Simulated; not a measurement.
The electronic bands computed for armchair GaN nanoribbon (N = 3, H edges).

Level of theory: DFT PBE, plane waves, PAW; relaxation at a fixed period. Run with stretch 1.04, cutoff 420 eV, 1×1×11 k-mesh, smearing width 0.05 eV, PAW set soft 2. Values taken over the cell's volume include its vacuum. The program's warnings: stress SCF threshold loose.

Electronic bands along the path, in eV, zero at the Fermi level:

| point | band 26 | band 27 | band 28 | band 29 | band 30 | band 31 | band 32 | band 33 |
| --- | --- | --- | --- | --- | --- | --- | --- | --- |
| Γ | -3.03 | -2.72 | -2.00 | -1.76 | 1.77 | 2.79 | 2.88 | 2.98 |
| halfway | -3.26 | -2.87 | -2.08 | -1.97 | 1.96 | 2.76 | 2.99 | 3.16 |
| Z | -3.13 | -2.79 | -2.67 | -1.95 | 2.55 | 2.64 | 2.88 | 2.94 |

**Question.** Read off the main features.

The path shows a direct gap of 3.53 eV (valence top at Γ, conduction bottom at Γ). The 58 valence electrons fill 29 bands exactly, which allows a gap.

Wall times in the study that this comes from, which may hold more runs than are used here (PBE, Ga3H4N3, 10 atoms, cutoff 420 eV), all on 4 threads of Arm Neoverse N1, shared host:

| run | k-mesh | runs | wall time |
| --- | --- | --- | --- |
| cell relaxation | 1×1×15 | 1 | 35 s |
| SCF, bands and DOS | 1×1×15 | 1 | 42 s |
| relaxation of atoms and bands | 1×1×12 | 1 | 57 s |
| relaxation of atoms and bands | 1×1×11 | 4 | 49 to 53 s each |

[Hosts, paths, dates, database ids (printed as entryN), source tags and the programs' standing remarks are cut or masked in the printed files.]
